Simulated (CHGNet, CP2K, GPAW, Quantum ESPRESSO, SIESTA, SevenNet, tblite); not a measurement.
# What went wrong? Quantum ESPRESSO on generalised stacking fault on (111) (glide set) of a GaP-AlP solid solution (72 atoms)

Program: Quantum ESPRESSO 7.5, a calculation on a cell of 18 Al, 36 P and 18 Ga, 20.5 Å³ an atom.

File pw.in:

```
&control
  calculation = 'scf'
  pseudo_dir = './pseudo'
  outdir = './tmp'
  disk_io = 'none'
  tprnfor = .true.
  tstress = .true.
/
&system
  ibrav = 0
  nat = 72
  ntyp = 3
  ecutwfc = 8
  ecutrho = 32
  nosym = .true.
  occupations = 'smearing'
  smearing = 'fd'
  degauss = 0.003675
/
&electrons
  conv_thr = 3.6e-07
  electron_maxstep = 50
  mixing_beta = 0.2
  mixing_mode = 'local-TF'
  diagonalization = 'david'
/
ATOMIC_SPECIES
Al 26.982 Al.upf
P 30.974 P.upf
Ga 69.723 Ga.upf
CELL_PARAMETERS angstrom
6.68331 0.00000 0.00000
0.00000 11.57583 0.00000
1.11391 0.00000 19.10326
ATOMIC_POSITIONS crystal
Al 0.49910 0.16668 0.02011
P 0.47777 0.16411 0.14422
Ga 0.80342 0.16585 0.18570
P 0.78771 0.16897 0.31006
Ga 0.00011 0.00010 0.02015
P 0.97238 0.00000 0.14651
Al 0.30306 0.99910 0.18587
P 0.28734 0.00170 0.30980
Ga 0.61005 0.00061 0.34969
P 0.59098 0.00153 0.47553
[... 58 atom lines left out ...]
Ga 0.02225 0.49965 0.84545
P 0.99955 0.50288 0.97150
Al 0.02635 0.83360 0.84616
P 0.00762 0.82940 0.97197
K_POINTS gamma
```

Run with:

```bash
OMP_NUM_THREADS=1 mpirun -np 4 pw.x -in pw.in > output.txt
```

Output:

```text
Program PWSCF
     gamma-point specific algorithms are used
     one sub-group per band group will be used
     scalapack distributed-memory algorithm (size of sub-group:  2*  2 procs)
     Parallelization info
     sticks:   dense  smooth     PW     G-vecs:    dense   smooth      PW
     Min         174     174     42                 7618     7618     948
     Max         176     176     44                 7629     7629     957
     Sum         701     701    173                30497    30497    3815
     bravais-lattice index     =            0
     lattice parameter (alat)  =      12.6296  a.u.
     unit-cell volume          =    9973.5056 (a.u.)^3
     number of atoms/cell      =           72
     number of atomic types    =            3
     number of electrons       =       468.00
     number of Kohn-Sham states=          281
     kinetic-energy cutoff     =       8.0000  Ry
     charge density cutoff     =      32.0000  Ry
     scf convergence threshold =      3.6E-07
     mixing beta               =       0.2000
     number of iterations used =            8  local-TF  mixing
     Exchange-correlation= SLA  PW   PBX  PBC
                           (   1   4   3   4   0   0   0)
     crystal axes: (cart. coord. in units of alat)
               a(1) = (   1.000000   0.000000   0.000000 )
               a(2) = (   0.000000   1.732050   0.000000 )
               a(3) = (   0.166670   0.000000   2.858353 )
     reciprocal axes: (cart. coord. in units 2 pi/alat)
               b(1) = (  1.000000  0.000000 -0.058310 )
               b(2) = (  0.000000  0.577350  0.000000 )
               b(3) = (  0.000000  0.000000  0.349852 )
     PseudoPot. # 1 for Al:
     Pseudo is Projector augmented-wave + core cor, Zval =  3.0
     PseudoPot. # 2 for P :
     Pseudo is Ultrasoft + core correction, Zval =  5.0
     PseudoPot. # 3 for Ga:
     Pseudo is Projector augmented-wave + core cor, Zval = 13.0
     atomic species   valence    mass     pseudopotential
     Al                3.00    26.98200     Al( 1.00)
     P                 5.00    30.97400     P ( 1.00)
     Ga               13.00    69.72300     Ga( 1.00)
     No symmetry found
   Cartesian axes
     number of k points=     1  Fermi-Dirac smearing, width (Ry)=  0.0037
                       cart. coord. in units 2pi/alat
        k(    1) = (   0.0000000   0.0000000   0.0000000), wk =   2.0000000
     Dense  grid:    15249 G-vectors     FFT dimensions: (  24,  40,  72)
     Check: negative core charge=   -0.001834
     Initial potential from superposition of free atoms
     starting charge     467.8998, renormalised to     468.0000
     negative rho (up, down):  2.802E+00 0.000E+00
     Starting wfcs are  378 randomized atomic wfcs
     Self-consistent Calculation
     iteration #  1     ecut=     8.00 Ry     beta= 0.20
     negative rho (up, down):  2.350E+00 0.000E+00
     total energy              =   -6166.07643180 Ry
     estimated scf accuracy    <      45.50362681 Ry
     iteration #  2     ecut=     8.00 Ry     beta= 0.20
     negative rho (up, down):  8.524E-01 0.000E+00
     total energy              =   -6142.28440086 Ry
     estimated scf accuracy    <      33.68365373 Ry
     iteration #  3     ecut=     8.00 Ry     beta= 0.20
[...]
total energy              =   -6147.28933546 Ry
     estimated scf accuracy    <       1.61808213 Ry
[...]
c_bands:  1 eigenvalues not converged
[...]
c_bands:  1 eigenvalues not converged
[...]
iteration # 49     ecut=     8.00 Ry     beta= 0.20
     negative rho (up, down):  1.330E+00 0.000E+00
     total energy              =   -6146.79522971 Ry
     estimated scf accuracy    <       0.00223988 Ry
     iteration # 50     ecut=     8.00 Ry     beta= 0.20
     negative rho (up, down):  1.330E+00 0.000E+00
     total energy              =   -6146.79529195 Ry
     estimated scf accuracy    <       0.00220871 Ry
     End of self-consistent calculation
     convergence NOT achieved after  50 iterations: stopping
     Message from routine punch:
     Nothing written, as per user request (disk_io='none')
```

Run time: 2.5 min. Hardware: 4 MPI ranks of Intel Xeon Platinum 8259CL at 2.50GHz (Skylake/Cascade Lake), shared host; peak memory 0.39 GiB.

Banners, paths, timers and routine set-up lines are dropped from the logs unmarked, and long logs keep their key lines alone; longer cuts are marked.

Q: Name the fault.

A cutoff far too low: cutoff 8 Ry. The sound run has cutoff 60 Ry.

The run ended unconverged.

[Also dropped from logs without a mark: logging warnings of Python, and SIESTA's first energy breakdown and zero terms.]

[Logs are printed without paths, hosts, clocks, repeated set-up lines and the standing remarks that a program may print on its own settings, such as how far it seeks lower states.]

[Hosts, paths, dates, database ids (printed as entryN), source tags and the programs' standing remarks are cut or masked in the printed files.]
